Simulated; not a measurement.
# VBr3 monolayer in a perpendicular field, part 2 of 5

Wanted: the out-of-plane response of the VBr3 monolayer. A positive field points along +c.

Plane-wave DFT, PBE+U-D3(BJ), built-in PAW.

So far. Step 2 (Relaxation): The lattice constant a goes from 6.757 to 6.470 Å.

## 3. Atoms held, field 0

A sawtooth potential applies the field, turning back in the middle of the vacuum. With the dipole correction the typed value is the field outside the slab. The induced dipole is small, so the SCF threshold is tight.

The cell differs from the one that the last finished run ended in (c 37.181 → 20.925 Å).

input.yaml reads:

```yaml
crystal:
  lattice:
    - [6.469739054, 0.0, 0.0]
    - [-3.234869527, 5.6029583766, 0.0]
    - [0.0, 0.0, 20.9253092582]
  atoms:
    - { symbol: Br, position: [0.6535887221, 0.0, 0.4301011703], spin: -0.05 }
    - { symbol: Br, position: [0.0, 0.6535887221, 0.4301011703], spin: -0.05 }
    - { symbol: Br, position: [0.3464112779, 0.3464112779, 0.4301011703], spin: -0.05 }
    - { symbol: V, position: [0.3333333333, 0.6666666667, 0.5], spin: 1.93 }
    - { symbol: V, position: [0.6666666667, 0.3333333333, 0.5], spin: 1.93 }
    - { symbol: Br, position: [0.3464112779, 0.0, 0.5698988297], spin: -0.05 }
    - { symbol: Br, position: [0.0, 0.3464112779, 0.5698988297], spin: -0.05 }
    - { symbol: Br, position: [0.6535887221, 0.6535887221, 0.5698988297], spin: -0.05 }
magnetization:
  spin_polarized: true
kpoints:
  mp_grid: { grid: [12, 12, 1] }
  band_path:
    path: [[0, 0, 0], [0.5, 0, 0], [0.33333333, 0.33333333, 0], [0, 0, 0]]
    npoints: 16
hamiltonian:
  xc: pbe
  dispersion: d3bj
  hubbard: { sites: [{ species: V, l: d, u_eff: 4.0 }] }
scf:
  occupations: { method: fermi_dirac, width: 0.05 }
  convergence: { dr2_threshold: 1.0e-10 }
efield:
  axis: 3
  dipole_correction: true
  ramp_position: 0.97
  ramp_width: 0.06
  amplitude: 0
output:
  dos: { projected: true, e_range: [-6, 5] }
  bader: true
  write_potential: true
  write_density: true
  volumetric_format: npy
  elf: true
```

On the command line:

```console
> dft run input.yaml --threads 4 --pin off --max-ram 12288MiB --backend cpu --events-out ev --progress --plain --runs-dir out
```

Numbers of over 12 decimals in the logs are rounded to 6 here.

Log:

```text
[...]
Crystal: 8 atoms, lattice volume = 758.536 Å³
Basis set: ecut = 420 eV, 14829 PW (Γ)
Bands: 45, of which v1, the nominal top of the filled ones, is band 34 counted from 1 (33 counted from 0)
Symmetry: 6 space group operations
k-points: 19 of 144 (time reversal used)
[...]
Starting moments: Σ|m| = 4.16 μB on 8 of 8 sites
[...]
SCF iter   1: F=—  HF=-22525.156265 eV  |F-HF|=—  |Δ(HF+E_count)|=         —  Δρ=9.93e-3 (↑9.31e-3 ↓9.93e-3)  dr2=1.82e0  dr2_m=2.64e-1  M=4.000 μB ∫|m|=5.211 μB  β_m=1.00  ethr=2.70e-3  p=-0.000 e·Å  D=-1.06e-14 V/Å  ΔV_dip=0.00 eV  dr2_dipole=7.41e-12  V_vac-E_F(+/−)=6.07/6.07 eV  ⟨swp⟩=1.1  Hψ=11549  notcnv=0
efield: sawtooth ramp at fractional position 0.9700 (set: `efield.ramp_position`, or a place that a band, a saddle search or an elastic batch's reference lends), width 0.0600; the density the first Hamiltonian is built on has a dipole p = -0.000 e·Å; the dipole correction subtracts the counter field D = -1.06e-14 V/Å, which shifts the + side's vacuum level by +0.00 eV against the − side's; the planar-averaged density in the ramp window peaks in size at 8.3e-7 e/Å³
[...]
SCF iter   2: F=—  HF=-22525.857786 eV  |F-HF|=—  |Δ(HF+E_count)|=   7.02e-1  Δρ=6.25e-3 (↑6.25e-3 ↓4.56e-3)  dr2=6.20e-1  dr2_m=8.44e-2  M=4.000 μB ∫|m|=6.084 μB  β_m=1.00  ethr=2.67e-3  p=0.000 e·Å  D=3.77e-9 V/Å  ΔV_dip=-0.00 eV  dr2_dipole=1.17e-13  V_vac-E_F(+/−)=6.83/6.83 eV  ⟨swp⟩=2.2  Hψ=3111  notcnv=0  κ⁻¹=1.0e0(r=1)
[...]
SCF iter  16: F=—  HF=-22527.955142 eV  |F-HF|=—  |Δ(HF+E_count)|=   1.03e-1  Δρ=5.39e-3 (↑5.39e-3 ↓2.96e-3)  dr2=5.32e-1  dr2_m=2.35e-2  M=4.000 μB ∫|m|=4.960 μB  β_m=0.25  ethr=1.78e-5  p=-0.000 e·Å  D=-3.38e-5 V/Å  ΔV_dip=0.00 eV  dr2_dipole=8.25e-8  V_vac-E_F(+/−)=6.33/6.32 eV  ⟨swp⟩=3.9  Hψ=4451  notcnv=0  defer=135
density mixer auto → msr1: gapped (density of states about μ 0.20 of a free-electron gas's, 66 screened modes)
SCF iter  17: F=—  HF=-22527.892912 eV  |F-HF|=—  |Δ(HF+E_count)|=   6.22e-2  Δρ=2.36e-3 (↑2.36e-3 ↓2.12e-3)  dr2=4.46e-2  dr2_m=2.37e-3  M=4.000 μB ∫|m|=4.874 μB  β_m=0.39  ethr=1.78e-5  p=0.000 e·Å  D=2.73e-6 V/Å  ΔV_dip=-0.00 eV  dr2_dipole=9.74e-10  V_vac-E_F(+/−)=6.04/6.04 eV  ⟨swp⟩=3.0  Hψ=3836  notcnv=0  defer=175
[...]
SCF iter  30: F=-22527.919820 eV  HF=-22527.919820 eV  |F-HF|=4.00e-11  |Δ(HF+E_count)|=    0.00e0  Δρ=1.08e-7 (↑1.08e-7 ↓2.76e-8)  dr2=8.73e-11  dr2_m=2.94e-11  M=4.000 μB ∫|m|=4.900 μB  ethr=1.00e-12  p=0.000 e·Å  D=1.10e-7 V/Å  ΔV_dip=-0.00 eV  dr2_dipole=7.14e-13  V_vac-E_F(+/−)=5.94/5.94 eV  ⟨swp⟩=12.4  Hψ=6801  notcnv=0
SCF 1 converged in 30 iterations: F = -22527.919820 eV  dr2 = 8.73e-11
[...]
Symmetry: 2 space group operations
k-points: 43 of 144 (time reversal used)
[...]
SCF iter   1: F=—  HF=-22527.919820 eV  |F-HF|=—  |Δ(HF+E_count)|=         —  Δρ=1.14e-7 (↑1.14e-7 ↓4.65e-8)  dr2=1.09e-10  dr2_m=2.97e-11  M=4.000 μB ∫|m|=4.900 μB  ethr=1.00e-12  p=0.000 e·Å  D=1.10e-7 V/Å  ΔV_dip=-0.00 eV  dr2_dipole=7.08e-13  V_vac-E_F(+/−)=5.94/5.94 eV  ⟨swp⟩=1.0  Hψ=19739  notcnv=0
efield: sawtooth ramp at fractional position 0.9700 (kept from the solve that this one continues, or follows in the run), width 0.0600; the density the first Hamiltonian is built on has a dipole p = 0.000 e·Å; the dipole correction subtracts the counter field D = 1.10e-7 V/Å, which shifts the + side's vacuum level by -0.00 eV against the − side's; the planar-averaged density in the ramp window peaks in size at 9.6e-7 e/Å³
[...]
SCF iter   2: F=—  HF=-22527.919817 eV  |F-HF|=—  |Δ(HF+E_count)|=   2.46e-6  Δρ=1.18e-5 (↑1.18e-5 ↓7.15e-6)  dr2=2.65e-6  dr2_m=1.91e-7  M=4.000 μB ∫|m|=4.900 μB  ethr=1.47e-6  p=-0.000 e·Å  D=-5.55e-5 V/Å  ΔV_dip=0.00 eV  dr2_dipole=2.11e-7  V_vac-E_F(+/−)=5.94/5.94 eV  ⟨swp⟩=1.0  Hψ=11639  notcnv=0
[...]
SCF iter   6: F=-22527.919820 eV  HF=-22527.919820 eV  |F-HF|=7.28e-12  |Δ(HF+E_count)|=  7.28e-12  Δρ=5.09e-9 (↑4.56e-9 ↓5.09e-9)  dr2=7.75e-13  dr2_m=3.77e-14  M=4.000 μB ∫|m|=4.900 μB  ethr=1.00e-12  p=-0.000 e·Å  D=-4.01e-8 V/Å  ΔV_dip=0.00 eV  dr2_dipole=7.65e-14  V_vac-E_F(+/−)=5.94/5.94 eV  ⟨swp⟩=1.0  Hψ=8084  notcnv=0
an SCF along what the orbitals of the run's state read of its open shells (or to have them read: on a GPU, or by another smearing), with 4 of the crystal's symmetry operations given up (43 k-points in place of 19), reached no lower state that the run goes on to. This is no proof of a minimum
[...]
NSCF: frozen V_eff on 49 k-points
[...]
SCF converged after 30 iterations
Magnetization: 4.0000 μB (36.0000 up, 32.0000 down)
Absolute magnetization: 4.8917 μB (∫|ρ↑−ρ↓|, with the PAW one-centre terms)
[...]
Per-site moments (μB) at R_I (Å): [(-0.051954, 1.060926), (-0.051954, 1.060926), (-0.051954, 1.060926), (1.929347, 1.060926), (1.929347, 1.060926), (-0.051954, 1.060926), (-0.051954, 1.060926), (-0.051954, 1.060926)]
Free energy (F): -22527.919820 eV
[...]
Internal energy: -22527.919820 eV  (E = F + TS)
E sigma→0 (E₀):  -22527.919820 eV
Entropy (-TS):   -0.000000 eV (-0.000 meV/atom)
Fermi energy:    -2.905905 eV
Dipole field:    D = -0.000000 V/Å  (p = -0.000002 e·Å, saw-weighted, corrected)
Work function:   Φ+ = 5.9425 eV   Φ− = 5.9425 eV
Levels:          The Fermi level and band energies are counted from a zero that moves with the ramp; work functions are not
[...]
--- Band table (eV; the first three rows and the last of 38) ---
  k-point 0 ↑: bands = [... 30 lower, -4.7999, -4.6040, -4.1545, -4.1545, -3.8707, -3.8707, -2.0229, -1.9210, ... 7 higher]
  k-point 1 ↑: bands = [... 30 lower, -4.7871, -4.5705, -4.1743, -4.1556, -3.9366, -3.8667, -2.0130, -1.9114, ... 7 higher]
  k-point 2 ↑: bands = [... 30 lower, -4.7544, -4.4736, -4.2307, -4.1600, -4.0923, -3.8592, -1.9880, -1.8902, ... 7 higher]
  k-point 18 ↓: bands = [... 30 lower, -4.2400, -4.2400, -0.7592, -0.7592, -0.0918, 0.0996, 0.0996, 0.1150, ... 7 higher]
Occupation matrices written to <dir>
--- Bader charges: 8 sites ---
  site symbol  charge [e]  shift [e]    m [muB]
     0     Br     -0.5366     0.0004    -0.0206
     1     Br     -0.5366     0.0004    -0.0206
     2     Br     -0.5366     0.0004    -0.0206
     3      V      1.6099     0.0012     2.0619
     4      V      1.6099     0.0012     2.0619
     5     Br     -0.5367     0.0004    -0.0206
     6     Br     -0.5366     0.0004    -0.0206
     7     Br     -0.5366     0.0004    -0.0206
  estimated error of the sums over rays = 4.9e-4 e
```

Wall time 8.1 min (4 threads of Arm Neoverse V1, shared host); peak memory 5.5 GiB; 32 min of CPU time.

In the SCF lines HF is the Harris–Foulkes energy and dr2 the Hartree energy of the density residual, in eV; the loop may stop once dr2 is under the threshold and the program's other checks hold. Hψ counts applications of the Hamiltonian.

This step gave:

* gap on the k-mesh: 1.827 eV
* dipole along the normal: -1.99e-6 e·Å
* gap along the path: 1.827 eV
* ionisation energy, upper face: 6.886 eV
* electron affinity, upper face: 5.060 eV
* gap, the smaller of path and mesh: 1.827 eV

Running mean over a fixed 2.8 Å (it still follows the layers) of the planar mean; the ramp of the sawtooth is left out. Electron's electrostatic potential energy less the Fermi level against z:

```
z (Å)  electron's electrostatic potential energy less the Fermi level (eV)
 2.91                                                                 5.94
 3.34                                                                 5.94
 3.78                                                                 5.94
 4.07                                                                 5.94
 4.50                                                                 5.94
 4.94                                                                 5.94
 5.38                                                                 5.94
 5.81                                                                 5.93
 6.10                                                                 5.90
 6.54                                                                 5.78
 6.98                                                                 5.27
 7.41                                                                 3.62
 7.85                                                                 1.31
 8.28                                                               -0.575
 8.57                                                                -1.44
 9.01                                                                -2.69
 9.45                                                                -3.80
 9.88                                                                -4.27
10.32                                                                -4.17
10.61                                                                -4.17
11.04                                                                -4.27
11.48                                                                -3.80
11.92                                                                -2.69
12.35                                                                -1.44
12.64                                                               -0.575
13.08                                                                 1.31
13.51                                                                 3.62
13.95                                                                 5.27
14.39                                                                 5.78
14.82                                                                 5.90
15.11                                                                 5.93
15.55                                                                 5.94
15.98                                                                 5.94
16.42                                                                 5.94
16.86                                                                 5.94
17.15                                                                 5.94
17.58                                                                 5.94
18.02                                                                 5.94
```

The density of states has structure finer than the step of the table below, so its rows give means over 0.2 eV, whole bins alone (the curve runs from -6 to 2.88 eV). Peaks (eV: height): total -3.74: 25.4, -3.13: 29.7, -2.77: 34.5, -1.40: 29.0, -0.95: 63.4, 1.64: 34.1, 2.16: 31.5; up -3.74: 15.4, -2.80: 21.0, -1.75: 16.1, -0.95: 63.4, 0.97: 20.6, 1.06: 19.4, 1.64: 34.1; down -4.59: 18.8, -4.18: 17.7, -3.13: 21.6, -2.77: 22.0, -1.40: 19.5, 2.16: 31.5, 2.82: 20.5.

Table of density of states by energy, zero at the Fermi level of the run, which the smearing sets inside the gap; means over each step; values in states/eV a cell:

```
energy (eV)  total     up    down
       -5.4      0      0       0
       -5.2   1.69   1.69       0
       -5.0   2.80   2.80       0
       -4.8   4.08   4.08       0
       -4.6   9.08   4.91    4.17
       -4.4   3.68   2.88   0.798
       -4.2   7.48   2.81    4.67
       -4.0   5.53   3.59    1.94
       -3.8   12.5   6.65    5.83
       -3.6   10.8   5.94    4.88
       -3.4   11.1   5.90    5.18
       -3.2   11.7   6.15    5.59
       -3.0   3.95   1.41    2.54
       -2.8   18.8   10.6    8.14
       -2.6   11.5   5.38    6.13
       -2.4   9.06   3.39    5.67
       -2.2   9.18   3.98    5.20
       -2.0   10.0   4.91    5.11
       -1.8   11.7   6.79    4.96
       -1.6   10.3   5.82    4.43
       -1.4   15.6   7.74    7.82
       -1.2   9.82   5.06    4.76
       -1.0   9.57   9.48  0.0834
       -0.8      0      0       0
       -0.6      0      0       0
       -0.4      0      0       0
       -0.2      0      0       0
        0.0      0      0       0
        0.2      0      0       0
        0.4      0      0       0
        0.6      0      0       0
        0.8  0.339  0.339       0
        1.0   9.66   9.66       0
        1.2      0      0       0
        1.4      0      0       0
        1.6   8.84   8.84       0
        1.8   9.79   9.79       0
        2.0  0.800  0.777  0.0236
        2.2   7.77      0    7.77
        2.4      0      0       0
```

Projected DOS per atom over height of the atomic layer and energy from the Fermi level. Layers: Br3 V2 Br3 from below.

Ten even steps from '_' (0.00 states/eV) to '@' (2.29 states/eV), each cell a mean:
```
__++__
__@@__
..%%..
__++__
__@@__
______
______
______
______
::__::
@@..@@
**::**
**..**
**++**
++++++
**==**
**==**
--::--
--++--
..::..
______
______
```
Columns: height of the atomic layer (Å) from 9 to 11.9; rows upwards: energy from the Fermi level (eV) from -5.96 to 2.86.

Projected DOS per atom, spin up over height of the atomic layer and energy from the Fermi level. Layers: Br3 V2 Br3 from below.

Ten even steps from '_' (0.00 states/eV) to '@' (2.15 states/eV), each cell a mean:
```
______
______
..%%..
__++__
__@@__
______
______
______
______
::__::
==..==
--::--
--..--
::--::
::==::
--==--
--==--
..::..
..++..
..::..
______
______
```
Columns: height of the atomic layer (Å) from 9 to 11.9; rows upwards: energy from the Fermi level (eV) from -5.96 to 2.86.

Projected DOS per atom, spin down over height of the atomic layer and energy from the Fermi level. Layers: Br3 V2 Br3 from below.

Values in states/eV, 22 rows by 3 columns, each cell a mean:
```
0.10 1.24 0.10
0.05 2.29 0.05
0.00 0.00 0.00
0.00 0.00 0.00
0.00 0.00 0.00
0.00 0.00 0.00
0.00 0.00 0.00
0.00 0.00 0.00
0.00 0.00 0.00
0.04 0.00 0.04
1.15 0.08 1.15
0.77 0.09 0.77
0.88 0.13 0.88
0.86 0.33 0.86
0.74 0.43 0.74
0.76 0.22 0.76
0.83 0.11 0.83
0.40 0.16 0.40
0.33 0.21 0.33
0.00 0.00 0.00
0.00 0.00 0.00
0.00 0.00 0.00
```
Columns: height of the atomic layer (Å) from 9 to 11.9; rows upwards: energy from the Fermi level (eV) from -5.96 to 2.86.

Deep bands are left out, so band numbers here count from the lowest band kept and differ from the log's. Electronic bands along the path, in eV, zero at the Fermi level of the run, which the smearing sets inside the gap; # counts the bands kept:

```
  point  up #21  up #22  up #23  up #24  down #15  down #16  down #17  down #18
      Γ   -0.96   -0.96    0.88    0.98     -1.36     -1.36     -1.09     -1.09
halfway   -1.27   -0.95    0.95    1.04     -1.70     -1.43     -1.40     -1.20
      M   -1.08   -0.97    0.97    1.08     -1.83     -1.54     -1.40     -1.19
halfway   -1.04   -0.96    0.99    1.07     -1.73     -1.56     -1.37     -1.25
      K   -0.98   -0.98    1.03    1.03     -1.67     -1.58     -1.33     -1.33
halfway   -1.27   -0.95    0.96    1.04     -1.54     -1.49     -1.40     -1.25
      Γ   -0.96   -0.96    0.88    0.98     -1.36     -1.36     -1.09     -1.09
```

Spin density in the ca plane at fractional y = 0.333, with atoms of Br and V within 0.2 Å of it.

Ten even steps from '0' (0.0 e/Å³) to '9' (2.2 e/Å³), each cell a mean:
```
00000000000000000000000000000000000000000000
00000000000000000000000000000000000000000000
00000000000000000000000000000000000000000000
00000000000000000000000220000000000000000000
00000000000000000000000374000000000000000000
00000000000000000000000397000000000000000000
00000000000000000000000155100000000000000000
00000000000000000000000012100000000000000000
00000000000000000000000000000000000000000000
00000000000000000000000000000000000000000000
00000000000000000000000000000000000000000000
00000000000000000000000000000000000000000000
00000000000000000000000000000000000000000000
00000000000000000000000000000000000000000000
00000000000000000000000000000000000000000000
00000000000000000000000000000000000000000000
00000000000000000000000000000000000000000000
```
Columns run along c (16.0 Å, from fractional 0.08 to 0.85 of the cell), rows up along a (6.5 Å). Atoms in or near the plane, at fractional coordinates: Br at (0.43, 0.35), V at (0.50, 0.67), Br at (0.57, 0.00).

ELF of down spins in the ca plane at fractional y = 0.333, with atoms of Br and V within 0.2 Å of it. It is the smooth field of the valence electrons, not physical close to the nuclei.

Values, 9 rows by 16 columns, each cell a mean:
```
0.00 0.00 0.00 0.00 0.00 0.00 0.02 0.04 0.09 0.73 0.44 0.82 0.32 0.02 0.00 0.00
0.00 0.00 0.00 0.00 0.00 0.00 0.02 0.07 0.10 0.40 0.74 0.52 0.11 0.00 0.00 0.00
0.00 0.00 0.00 0.00 0.00 0.00 0.02 0.05 0.55 0.57 0.12 0.05 0.00 0.00 0.00 0.00
0.00 0.00 0.00 0.00 0.00 0.01 0.12 0.26 0.49 0.45 0.06 0.02 0.00 0.00 0.00 0.00
0.00 0.00 0.00 0.00 0.01 0.17 0.66 0.81 0.50 0.05 0.07 0.02 0.00 0.00 0.00 0.00
0.00 0.00 0.00 0.00 0.02 0.34 0.84 0.24 0.73 0.10 0.03 0.01 0.00 0.00 0.00 0.00
0.00 0.00 0.00 0.00 0.02 0.28 0.80 0.54 0.72 0.10 0.16 0.07 0.01 0.00 0.00 0.00
0.00 0.00 0.00 0.00 0.00 0.07 0.43 0.66 0.34 0.48 0.78 0.58 0.13 0.01 0.00 0.00
0.00 0.00 0.00 0.00 0.00 0.00 0.02 0.06 0.09 0.74 0.33 0.83 0.32 0.02 0.00 0.00
```
Columns run along c (16.0 Å, from fractional 0.08 to 0.85 of the cell), rows up along a (6.5 Å). Atoms in or near the plane, at fractional coordinates: Br at (0.43, 0.35), V at (0.50, 0.67), Br at (0.57, 0.00).

Valence density in the ca plane at fractional y = 0.333, with atoms of Br and V within 0.2 Å of it. It is the smooth field of the valence electrons, not physical close to the nuclei.

Ten steps, logarithmic in the rise over the least value, from '0' (0 e/Å³) to '9' (14 e/Å³), each cell a mean:
```
00000000000000000000000012443343100000000000
00000000000000000000000012344442100000000000
00000000000000000000011122233321000000000000
00000000000000000000012455322110000000000000
00000000000000000000013798521000000000000000
00000000000000000000014899620000000000000000
00000000000000000000113788511000000000000000
00000000000000000011222354311000000000000000
00000000000000000123333221110000000000000000
00000000000000000234444311000000000000000000
00000000000000000244334310000000000000000000
00000000000000000244334310000000000000000000
00000000000000000134444210000000000000000000
00000000000000000123332110112110000000000000
00000000000000000001111101233321000000000000
00000000000000000000000012344442100000000000
00000000000000000000000012442343100000000000
```
Columns run along c (16.0 Å, from fractional 0.08 to 0.85 of the cell), rows up along a (6.5 Å). Atoms in or near the plane, at fractional coordinates: Br at (0.43, 0.35), V at (0.50, 0.67), Br at (0.57, 0.00).

The gap is 1.83 eV, with the valence edge 6.89 eV and the conduction edge 5.06 eV under the upper vacuum level.

## 4. Atoms held, field 0.03 V/Å

input.yaml: that of step 3 with these lines changed.

```diff
@@ -33,6 +33,4 @@
   ramp_width: 0.06
-  amplitude: 0
+  amplitude: 0.03
 output:
-  dos: { projected: true, e_range: [-6, 5] }
-  bader: true
   write_potential: true
@@ -40,2 +38 @@
   volumetric_format: npy
-  elf: true
```

Log:

```text
[...]
Crystal: 8 atoms, lattice volume = 758.536 Å³
Basis set: ecut = 420 eV, 14829 PW (Γ)
Bands: 45, of which v1, the nominal top of the filled ones, is band 34 counted from 1 (33 counted from 0)
Symmetry: 6 space group operations
k-points: 19 of 144 (time reversal used)
[...]
Starting moments: Σ|m| = 4.16 μB on 8 of 8 sites
[...]
k-point 1 ↑: bands = [... 30 lower, -4.7871, -4.5706, -4.1744, -4.1557, -3.9365, -3.8667, -2.0130, -1.9114, ... 7 higher]
  k-point 2 ↑: bands = [... 30 lower, -4.7544, -4.4736, -4.2308, -4.1603, -4.0920, -3.8591, -1.9880, -1.8903, ... 7 higher]
  k-point 18 ↓: bands = [... 30 lower, -4.2399, -4.2399, -0.7593, -0.7593, -0.0919, 0.0995, 0.0995, 0.1150, ... 7 higher]
Occupation matrices written to <dir>
[key lines of the parts left out:]
SCF converged after 31 iterations
Magnetization: 4.0000 μB (36.0000 up, 32.0000 down)
Free energy (F): -22527.920232 eV
Fermi energy:    -2.905913 eV
Dipole field:    D = 0.006552 V/Å  (p = 0.027466 e·Å, saw-weighted, corrected)
```

Wall time 7.6 min (4 threads); peak memory 5.5 GiB; 30 min of CPU time.

The dipole is 0.0275 e·Å, and the gap 1.827 eV.

(Part 2 of 5 ends here.)

[Logs are printed without paths, hosts, clocks, repeated set-up lines and the standing remarks that a program may print on its own settings, such as how far it seeks lower states.]

[Hosts, paths, dates, database ids (printed as entryN), source tags and the programs' standing remarks are cut or masked in the printed files.]

[Maps of the electrostatic potential energy from the program leave out the sawtooth potential of an applied field or a dipole correction, so their vacuum need not be flat; planar profiles and work functions include it.]
